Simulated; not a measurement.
# K2Tl2SO: complex band structure

Aim: relax a made-up compound, K2Tl2SO, and see how good a tunnel barrier it would be. It is built by putting S for part of the O in the KTlO structure of space group C2/m, with the volume rescaled by atomic radii. The parent structure comes from the Materials Project.

Calculated with an electronic-structure code; r2SCAN DFT, plane waves, PAW files, in the first sound run; inputs show where later runs differ.

The structure was built from a prototype and need not be the compound's stable phase.

## Step 1: Starting point

The structure is monoclinic, space group Cm (No. 8). The conventional cell has a = 13.224 Å, b = 3.700 Å, c = 6.385 Å, α = 90.00°, β = 106.93°, γ = 90.00°. Nearest to K lie 2 O at 2.72 Å and 1 S at 2.77 Å. Nearest to K lie 2 S at 2.72 Å and 1 O at 2.77 Å. Nearest to Tl lie 1 O at 2.39 Å and 2 S at 2.48 Å. Nearest to Tl lie 1 S at 2.39 Å and 2 O at 2.48 Å. Nearest to O lie 3 Tl at 2.39 to 2.48 Å and 3 K at 2.72 to 2.77 Å. S has 3 Tl at 2.39 to 2.48 Å and 3 K at 2.72 to 2.77 Å nearest. It derives from KTlO. S for part of the O in the KTlO structure of space group C2/m. Farther neighbours and most contacts between anions are not listed.

## Step 2: Relaxing the new crystal

The substituted atoms don't fit the parent's cell, so cell and atoms relax together. A small smearing keeps the run stable in case the gap closes on the way.

Contents of input.yaml:

```yaml
crystal:
  lattice:
    - [6.6121106413, -1.8502211313, 0.0]
    - [6.6121106413, 1.8502211313, 0.0]
    - [-1.8591344739, 0.0, 6.1084970309]
  atoms:
    - { symbol: K, position: [0.87030256, 0.87030256, 0.65264148] }
    - { symbol: K, position: [0.12969744, 0.12969744, 0.34735852] }
    - { symbol: Tl, position: [0.36261797, 0.36261797, 0.15210824] }
    - { symbol: Tl, position: [0.63738203, 0.63738203, 0.84789176] }
    - { symbol: O, position: [0.2500569, 0.2500569, 0.78318625] }
    - { symbol: S, position: [0.7499431, 0.7499431, 0.21681375] }
kpoints:
  mp_grid: { grid: [6, 6, 4] }
scf:
  occupations: { method: gaussian, width: 0.03 }
hamiltonian:
  xc: r2scan
output:
  forces: true
  stress: true
relax:
  f_tol: 0.02
  max_steps: 60
  cell: {}
```

The run is started by

```bash
> dft run input.yaml --threads 2 --pin off --max-ram 4096MiB --backend cpu --events-out ev --progress --plain --runs-dir out
```

Numbers of over 12 decimals in the logs are rounded to 6 here.

Output:

```text
Engine: dft, aarch64-unknown-linux-gnu
Pseudopotentials: kind: paw
Pseudopotential: K, paw, valence charge 9, recommended cutoff 500 eV (meta_gga), K.paw
Pseudopotential: Tl, paw, valence charge 13, recommended cutoff 500 eV (meta_gga), Tl.paw
Pseudopotential: O, paw, valence charge 6, recommended cutoff 500 eV (meta_gga), O.paw
Pseudopotential: S, paw, valence charge 6, recommended cutoff 500 eV (meta_gga), S.paw
Functional definition: r2SCAN
  parameter k0 = 0.174
  parameter k1 = 0.065
  parameter a1 = 4.9479
  exchange = r2scan_x(k0 = k0, k1 = k1, a1 = a1)
  correlation = r2scan_c
Crystal: 6 atoms, lattice volume = 149.461 Å³
Basis set: ecut = 500 eV, 3831 PW (Γ), exchange–correlation on 216×216×192 points (64 copies of the dense FFT grid, shifted against one another)
Bands: 34, of which v1, the nominal top of the filled ones, is band 28 counted from 1 (27 counted from 0)
Symmetry: 2 space group operations
Space group: Cm (ITA 8), of the structure as read, at distance tolerance 5.3e-5 Å
k-points: 47 of 144 (time reversal used)
Non-local potential: K, projectors of the file, l = 0: 3, l = 1: 2, l = 2: 2
Non-local potential: Tl, projectors of the file, l = 0: 2, l = 1: 2, l = 2: 2, l = 3: 1
Non-local potential: O, projectors of the file, l = 0: 2, l = 1: 2, l = 2: 1
Non-local potential: S, projectors of the file, l = 0: 2, l = 1: 2, l = 2: 2
PAW form: soft (Blöchl's): semilocal exchange-correlation on the pseudo side does not see the compensation charge
PAW frozen core: K, regenerated for the run's functional (the file was generated under x = pbe(κ = 0.804, μ = 0.219515), c = pbe(β = 0.066725))
PAW frozen core: Tl, regenerated for the run's functional (the file was generated under x = pbe(κ = 0.804, μ = 0.219515), c = pbe(β = 0.066725))
PAW frozen core: O, regenerated for the run's functional (the file was generated under x = pbe(κ = 0.804, μ = 0.219515), c = pbe(β = 0.066725))
PAW frozen core: S, regenerated for the run's functional (the file was generated under x = pbe(κ = 0.804, μ = 0.219515), c = pbe(β = 0.066725))
PAW one-centre angular grid: K, 302 points (default); XC on 160 Gauss nodes
PAW one-centre angular grid: Tl, 590 points (default); XC on 160 Gauss nodes
PAW one-centre angular grid: O, 302 points (default); XC on 160 Gauss nodes
PAW one-centre angular grid: S, 302 points (default); XC on 160 Gauss nodes
Initial density: superposition of atomic densities (neutral atoms: chi_scale 0, normalization atom), corrected by the library's trained network
Initial wavefunctions: pseudopotential atomic-orbital guess
Functional: x = r2scan, c = r2scan; τ floored in thin density (d = 2e-4 eV/Å³)
SCF iter   1: F=—  HF=-27477.964631 eV  |F-HF|=—  |Δ(HF+E_count)|=         —  Δρ=8.31e-3  dr2=1.12e-1  dr2_τ=8.91e-2  ethr=1.77e-3  ⟨swp⟩=8.2  Hψ=7487  notcnv=0  defer=5
preconditioner: auto → Resta (q_TF=auto, 2.317 Å⁻¹)  ε∞=3.5  [insulator: Δε(μ)=1.642 eV  Ē_g=13.810 eV  σ=0.030 eV  W_gap=1.00  n_scr=36 (ndim 8)  ℏωp=21.9 eV  f_vac=0.043  D(μ)=0.00/eV (n_scr^D=0)  ε∞_Penn≈3.5]
SCF iter   2: F=—  HF=-27478.036006 eV  |F-HF|=—  |Δ(HF+E_count)|=   7.14e-2  Δρ=4.26e-3  dr2=1.83e-2  dr2_τ=3.69e-3  ethr=2.00e-4  ⟨swp⟩=3.0  Hψ=3574  notcnv=0  defer=76
SCF iter   3: F=—  HF=-27478.034972 eV  |F-HF|=—  |Δ(HF+E_count)|=   1.03e-3  Δρ=1.88e-3  dr2=6.76e-3  dr2_τ=5.14e-4  ethr=3.26e-5  ⟨swp⟩=2.0  Hψ=2950  notcnv=0  defer=29
automatic band count: iteration 3 solves 33 bands in place of 34: the levels show a gap, and the empty bands left out lie too high to hold charge; the band table lists the bands solved (type scf.n_extra_bands for more)
SCF iter   4: F=—  HF=-27478.034632 eV  |F-HF|=—  |Δ(HF+E_count)|=   3.40e-4  Δρ=8.80e-4  dr2=9.73e-4  dr2_τ=1.28e-4  ethr=1.21e-5  ⟨swp⟩=2.0  Hψ=2922  notcnv=0  defer=29
SCF iter   5: F=—  HF=-27478.034657 eV  |F-HF|=—  |Δ(HF+E_count)|=   2.49e-5  Δρ=1.78e-4  dr2=7.13e-5  dr2_τ=4.81e-6  ethr=1.74e-6  ⟨swp⟩=2.0  Hψ=2744  notcnv=0  defer=29
SCF iter   6: F=—  HF=-27478.034779 eV  |F-HF|=—  |Δ(HF+E_count)|=   1.22e-4  Δρ=4.61e-5  dr2=4.08e-6  dr2_τ=2.63e-7  ethr=1.27e-7  ⟨swp⟩=2.7  Hψ=2459  notcnv=0  defer=29
SCF iter   7: F=—  HF=-27478.034782 eV  |F-HF|=—  |Δ(HF+E_count)|=   2.85e-6  Δρ=1.29e-5  dr2=3.13e-7  dr2_τ=2.94e-8  ethr=7.28e-9  ⟨swp⟩=2.1  Hψ=2545  notcnv=0  defer=29
SCF iter   8: F=-27478.034782 eV  HF=-27478.034782 eV  |F-HF|=1.90e-9  |Δ(HF+E_count)|=   1.41e-7  Δρ=3.16e-6  dr2=2.90e-8  dr2_τ=1.45e-9  ethr=1.79e-10  ⟨swp⟩=4.3  Hψ=5558  notcnv=0
SCF 1 converged in 8 iterations: F = -27478.034782 eV  dr2 = 2.90e-8
  greatest PAW one-centre occupation: 0.990 electrons in one spin orbital (limit 2), on the K atom at site 1 (counted from 0), in its partial waves of l = 0
relax step   1: F+E_penalty+E_count = -27478.03478235 eV  Δ(F+E_penalty+E_count) = +0.000e0 eV  max|allowed force component| = 3.055e0 eV/Å  Δτ_max = 0.0000 Å  P = +9.300 GPa  Ω = 149.461 Å³  (8 SCF iters, dr2 threshold 1.00e-7 eV, accepted)
Crystal: 6 atoms, lattice volume = 157.160 Å³
Basis set: ecut = 500 eV, 3981 PW (Γ), exchange–correlation on 216×216×192 points (64 copies of the dense FFT grid, shifted against one another)
Initial density: handed on by an earlier stage of this run
Initial wavefunctions: those handed on with the density
iter 1 solved again at ethr=7.52e-4 eV; its pass at ethr=3.10e-3 eV (dr2=4.21e-1 eV) is discarded
SCF iter   1: F=—  HF=-27478.528173 eV  |F-HF|=—  |Δ(HF+E_count)|=         —  Δρ=1.43e-2  dr2=4.22e-1  dr2_τ=4.98e0  ethr=7.52e-4  ⟨swp⟩=1.0  Hψ=9139  notcnv=0
automatic band count: iteration 1 solves 32 bands in place of 34: the levels show a gap, and the empty bands left out lie too high to hold charge; the band table lists the bands solved (type scf.n_extra_bands for more)
preconditioner: auto → Resta (q_TF=auto, 2.297 Å⁻¹)  ε∞=3.8  [insulator: Δε(μ)=1.678 eV  Ē_g=12.695 eV  σ=0.030 eV  W_gap=1.00  n_scr=36 (ndim 8)  ℏωp=21.4 eV  f_vac=0.046  D(μ)=0.00/eV (n_scr^D=0)  ε∞_Penn≈3.8]
SCF iter   2: F=—  HF=-27479.259559 eV  |F-HF|=—  |Δ(HF+E_count)|=   7.31e-1  Δρ=6.51e-3  dr2=5.60e-2  dr2_τ=9.06e-3  ethr=7.52e-4  ⟨swp⟩=3.2  Hψ=3205  notcnv=0
SCF iter   3: F=—  HF=-27479.257081 eV  |F-HF|=—  |Δ(HF+E_count)|=   2.48e-3  Δρ=3.51e-3  dr2=2.10e-2  dr2_τ=2.15e-3  ethr=1.00e-4  ⟨swp⟩=2.0  Hψ=3290  notcnv=0
SCF iter   4: F=—  HF=-27479.257580 eV  |F-HF|=—  |Δ(HF+E_count)|=   4.99e-4  Δρ=1.95e-3  dr2=5.45e-3  dr2_τ=7.42e-4  ethr=3.75e-5  ⟨swp⟩=2.0  Hψ=2914  notcnv=0
[...]
SCF iter   3: F=—  HF=-27479.521547 eV  |F-HF|=—  |Δ(HF+E_count)|=   3.90e-2  Δρ=4.53e-3  dr2=3.90e-2  dr2_τ=4.31e-3  ethr=5.10e-4  ⟨swp⟩=2.0  Hψ=3290  notcnv=0
SCF iter   4: F=—  HF=-27479.519791 eV  |F-HF|=—  |Δ(HF+E_count)|=   1.76e-3  Δρ=2.30e-3  dr2=1.10e-2  dr2_τ=5.59e-4  ethr=6.96e-5  ⟨swp⟩=2.1  Hψ=2372  notcnv=0
SCF iter   5: F=—  HF=-27479.520692 eV  |F-HF|=—  |Δ(HF+E_count)|=   9.01e-4  Δρ=4.34e-4  dr2=7.90e-4  dr2_τ=2.77e-5  ethr=1.97e-5  ⟨swp⟩=3.1  Hψ=2868  notcnv=0
SCF iter   6: F=—  HF=-27479.520894 eV  |F-HF|=—  |Δ(HF+E_count)|=   2.02e-4  Δρ=1.72e-4  dr2=1.07e-4  dr2_τ=4.93e-6  ethr=1.41e-6  ⟨swp⟩=2.7  Hψ=2757  notcnv=0
SCF iter   7: F=—  HF=-27479.521018 eV  |F-HF|=—  |Δ(HF+E_count)|=   1.24e-4  Δρ=5.05e-5  dr2=8.87e-6  dr2_τ=4.10e-7  ethr=1.92e-7  ⟨swp⟩=2.0  Hψ=1880  notcnv=0
SCF iter   8: F=-27479.521021 eV  HF=-27479.521021 eV  |F-HF|=1.66e-7  |Δ(HF+E_count)|=   2.75e-6  Δρ=1.26e-5  dr2=3.38e-7  dr2_τ=3.21e-8  ethr=1.07e-9  ⟨swp⟩=3.0  Hψ=6669  notcnv=0
SCF 3 converged in 8 iterations: F = -27479.521021 eV  dr2 = 3.38e-7
relax step   3: F+E_penalty+E_count = -27479.52102098 eV  Δ(F+E_penalty+E_count) = -2.628e-1 eV  max|allowed force component| = 4.692e-1 eV/Å  Δτ_max = 0.1969 Å  P = +0.914 GPa  Ω = 171.303 Å³  energy of the carried Pulay correction = -2.293e-3 eV  (8 SCF iters, dr2 threshold 6.00e-7 eV, accepted)
[...]
relax step   4: F+E_penalty+E_count = -27479.57778223 eV  Δ(F+E_penalty+E_count) = -5.676e-2 eV  max|allowed force component| = 1.363e-1 eV/Å  Δτ_max = 0.0697 Å  P = +0.225 GPa  Ω = 170.883 Å³  energy of the carried Pulay correction = -2.252e-3 eV  (7 SCF iters, dr2 threshold 6.00e-7 eV, accepted)
[...]
relax step   5: F+E_penalty+E_count = -27479.58484619 eV  Δ(F+E_penalty+E_count) = -7.064e-3 eV  max|allowed force component| = 1.521e-1 eV/Å  Δτ_max = 0.0988 Å  P = +0.098 GPa  Ω = 168.209 Å³  energy of the carried Pulay correction = -1.987e-3 eV  (7 SCF iters, dr2 threshold 6.00e-7 eV, accepted)
[...]
relax step   6: F+E_penalty+E_count = -27479.59765092 eV  Δ(F+E_penalty+E_count) = -1.280e-2 eV  max|allowed force component| = 2.225e-2 eV/Å  Δτ_max = 0.0501 Å  P = -0.023 GPa  Ω = 170.014 Å³  energy of the carried Pulay correction = -2.167e-3 eV  (7 SCF iters, dr2 threshold 6.00e-7 eV, accepted)
[...]
relax step   7: F+E_penalty+E_count = -27479.59810644 eV  Δ(F+E_penalty+E_count) = -4.555e-4 eV  max|allowed force component| = 7.958e-3 eV/Å  Δτ_max = 0.0155 Å  P = -0.001 GPa  Ω = 169.852 Å³  energy of the carried Pulay correction = -2.151e-3 eV  (7 SCF iters, dr2 threshold 3.09e-8 eV, accepted)
Basis set: ecut = 500 eV, 4311 PW (Γ), exchange–correlation on 216×216×216 points (64 copies of the dense FFT grid, shifted against one another)
Initial wavefunctions: pseudopotential atomic-orbital guess (no wavefunctions were taken with the density)
iter 1 solved again at ethr=6.92e-8 eV; its pass at ethr=3.10e-3 eV (dr2=3.87e-5 eV) is discarded
SCF iter   1: F=—  HF=-27479.600967 eV  |F-HF|=—  |Δ(HF+E_count)|=         —  Δρ=2.38e-4  dr2=6.71e-6  dr2_τ=3.38e-5  ethr=6.92e-8  ⟨swp⟩=3.7  Hψ=11925  notcnv=0
preconditioner: auto → Resta (q_TF=auto, 2.268 Å⁻¹)  ε∞=3.4  [insulator: Δε(μ)=1.857 eV  Ē_g=13.268 eV  σ=0.030 eV  W_gap=1.00  n_scr=38 (ndim 8)  ℏωp=20.5 eV  f_vac=0.081  D(μ)=0.00/eV (n_scr^D=0)  ε∞_Penn≈3.4]
SCF iter   2: F=—  HF=-27479.601292 eV  |F-HF|=—  |Δ(HF+E_count)|=   3.25e-4  Δρ=1.23e-4  dr2=1.82e-6  dr2_τ=1.04e-5  ethr=1.20e-8  ⟨swp⟩=2.0  Hψ=2820  notcnv=0
SCF iter   3: F=—  HF=-27479.601443 eV  |F-HF|=—  |Δ(HF+E_count)|=   1.50e-4  Δρ=2.48e-5  dr2=9.46e-7  dr2_τ=1.50e-7  ethr=3.25e-9  ⟨swp⟩=2.0  Hψ=2914  notcnv=0
SCF iter   4: F=—  HF=-27479.601443 eV  |F-HF|=—  |Δ(HF+E_count)|=   3.70e-8  Δρ=4.36e-6  dr2=1.45e-8  dr2_τ=5.52e-9  ethr=1.69e-9  ⟨swp⟩=2.0  Hψ=2820  notcnv=0
SCF iter   5: F=—  HF=-27479.601443 eV  |F-HF|=—  |Δ(HF+E_count)|=   1.03e-8  Δρ=9.20e-7  dr2=6.97e-10  dr2_τ=5.02e-10  ethr=2.59e-11  ⟨swp⟩=2.0  Hψ=2820  notcnv=0
SCF iter   6: F=—  HF=-27479.601443 eV  |F-HF|=—  |Δ(HF+E_count)|=   3.07e-9  Δρ=2.73e-7  dr2=1.15e-10  dr2_τ=3.34e-11  ethr=1.24e-12  ⟨swp⟩=2.0  Hψ=2820  notcnv=0
SCF iter   7: F=-27479.601443 eV  HF=-27479.601443 eV  |F-HF|=3.64e-12  |Δ(HF+E_count)|=  2.26e-10  Δρ=5.39e-8  dr2=6.70e-12  dr2_τ=1.20e-12  ethr=1.00e-12  ⟨swp⟩=4.0  Hψ=5586  notcnv=0
SCF 8 converged in 7 iterations: F = -27479.601443 eV  dr2 = 6.70e-12
relax step   8: F+E_penalty+E_count = -27479.60144287 eV  Δ(F+E_penalty+E_count) = -3.336e-3 eV  max|allowed force component| = 7.742e-3 eV/Å  Δτ_max = 0.0000 Å  P = +0.016 GPa  Ω = 169.852 Å³  stress off target by 2.92e-2 GPa  SCF on the basis re-selected at this cell (its energy is not comparable with the rows above)  (7 SCF iters)
basis re-selected at this cell: Δ(F+E_penalty+E_count) = -3.336e-3 eV, ΔP = +0.017 GPa vs the last step (what re-selecting the basis moved, of the pressure what is left beyond the Pulay correction that the steps carried, after the strain that the cell walked since its last selection, with what the two solves' SCF thresholds leave and, on support functions, any second-order correction that the steps lacked; it is no measure of the basis error at this ecutwfc). The dense FFT grid was sized anew with the basis: this SCF ran on 54×54×54 points, the steps before it on 54×54×48, so part of this shift can come from that change (see relax.cell in the input reference). [rest of the remark cut]
SCF converged after 7 iterations
Free energy (F): -27479.601443 eV
Harris-Foulkes:  -27479.601443 eV  (|F-HF|=3.64e-12)
Internal energy: -27479.601443 eV  (E = F + TS)
E sigma→0 (E₀):  -27479.601443 eV
Fermi energy:    5.910027 eV
--- Per-component energies (eV) ---
  E_band       = -311.905380
  E_kinetic    = 1461.046862
  E_local      = -4182.577523  (includes V_loc(G=0)·N_el)
  E_nonlocal   = 736.366444
  E_hartree    = 1577.912488
  E_xc         = -870.393211
  E_vxc        = -887.051124  (∫ρ·V_xc dr)
  E_paw        = -22730.175934  (= ΣΔE_a)
  E_vpaw       = -653.672264  (= ΣTr[D̂ρ^β])
  E_aug_tail   = 0.001014  (compensation charges beyond the density's cutoff)
  E_vtau       = 58.156214  (kinetic-family band-sum trace: ∫τ·v_τ [+ j·A + Jᵃ·Aᵃ] dr)
  E_ewald      = -3473.327026
  E_core_change = 1.545444  (= ΣΔE_core)
  E_smearing   = -0.000000  (= −TS)
  E_closure    = 0.000000  (closes the sum)
  Σ components = -27479.601443   (vs F -27479.601443, Δ=0.00e0)
--- Forces (eV/Å), atoms counted from 1 ---
  atom   1  K     -0.00281115     0.00000000     0.00073407
  atom   2  K      0.00006611     0.00000000     0.00045036
  atom   3  Tl     0.00143374     0.00000000     0.00273285
  atom   4  Tl    -0.00308048     0.00000000    -0.00085841
  atom   5  O      0.00774240     0.00000000    -0.00466767
  atom   6  S     -0.00334781     0.00000000     0.00161387
  max |Σ_I F_I| component: 5.08e-6 eV/Å
--- Stress (GPa, compression-positive) ---
        0.018337       0.000000      -0.015711
        0.000000       0.022905       0.000000
       -0.015711       0.000000       0.006624
  P = ⅓ Tr σ = 0.0160 GPa (0.160 kbar)
--- Relaxed structure (7 steps of the walk, 7 accepted, 1 SCFs on fresh bases) ---
  F+E_penalty+E_count = -27479.60144287 eV   max|allowed force component| = 7.742e-3 eV/Å   (the final SCF, on the basis selected at the relaxed cell)
  cell:  # Å, volume = 169.8522 Å³
    - [6.633040, -1.950288, -0.317657]
    - [6.633040, 1.950288, -0.317657]
    - [-2.158481, 0.0, 6.668297]
  atoms:
    - { symbol: K, position: [0.870791, 0.870791, 0.695141] }
    - { symbol: K, position: [0.119638, 0.119638, 0.375281] }
    - { symbol: Tl, position: [0.372796, 0.372796, 0.113726] }
    - { symbol: Tl, position: [0.635562, 0.635562, 0.812840] }
    - { symbol: O, position: [0.245281, 0.245281, 0.775919] }
    - { symbol: S, position: [0.755933, 0.755933, 0.227094] }
```

Elapsed: 14 min, on 2 threads of Arm Neoverse N1, shared host; peak memory 1.2 GiB; 13 min of CPU time.

Relaxation path:

```
step  energy less that of the first step (eV)  largest force component (eV/Å)  pressure (GPa)  volume (Å³)
   1                                   0.0000                          3.0549            9.30       149.46
   2                                  -1.2235                          0.6668            2.22       157.16
   3                                  -1.4862                          0.4692            0.91       171.30
   4                                  -1.5430                          0.1363            0.23       170.88
   5                                  -1.5501                          0.1521            0.10       168.21
   6                                  -1.5629                          0.0222           -0.02       170.01
   7                                  -1.5633                          0.0080            0.00       169.85
  8*                                  -1.5667                          0.0077            0.02       169.85
```

Relaxation steps marked * repeat the geometry before them on a plane-wave basis chosen anew for their cell, so energy and pressure can jump there.

Forces are held to the 2 operations that the run works with; a distortion that breaks them can't arise in this run.

```
     cell as run  before   after   change
           a (Å)   6.866   6.921   +0.8 %
           b (Å)   6.866   6.921   +0.8 %
           c (Å)   6.385   7.009   +9.8 %
           α (°)  106.28  109.80   +3.3 %
           β (°)  106.28  109.80   +3.3 %
           γ (°)   31.27   32.73   +4.7 %
volume (Å³/atom)   24.91   28.31  +13.6 %
```

The atoms that moved most (Å, as changes of fractional coordinates times the final cell):

```
atom      dx     dy      dz  length
 Tl3   0.218  0.000  -0.262   0.341
  K1  -0.085  0.000   0.283   0.296
  K2  -0.194  0.000   0.193   0.273
 Tl4   0.052  0.000  -0.233   0.238
  S6   0.057  0.000   0.065   0.086
  O5  -0.048  0.000  -0.045   0.066
```

The relaxed structure:

```cif
data_structure
_symmetry_space_group_name_H-M 'P 1'
_symmetry_Int_Tables_number 1
_cell_length_a 6.9211
_cell_length_b 6.9211
_cell_length_c 7.0089
_cell_angle_alpha 109.804
_cell_angle_beta 109.804
_cell_angle_gamma 32.734
_cell_volume 169.85
loop_
_atom_site_label
_atom_site_type_symbol
_atom_site_fract_x
_atom_site_fract_y
_atom_site_fract_z
_atom_site_occupancy
K1 K 0.87079 0.87079 0.69514 1
K2 K 0.11964 0.11964 0.37528 1
Tl3 Tl 0.37280 0.37280 0.11373 1
Tl4 Tl 0.63556 0.63556 0.81284 1
O5 O 0.24528 0.24528 0.77592 1
S6 S 0.75593 0.75593 0.22709 1
```

Numbers from this step:

```yaml
free_energy: -27479.6014 eV
fermi_energy: 5.910 eV
pressure: 0.01596 GPa
```

The largest force component on a free atom ends at 0.0077 eV/Å.

(Part 1 of 4 ends here.)

[Logs are printed without paths, hosts, clocks, repeated set-up lines and the standing remarks that a program may print on its own settings, such as how far it seeks lower states.]

[Hosts, paths, dates, database ids (printed as entryN), source tags and the programs' standing remarks are cut or masked in the printed files.]
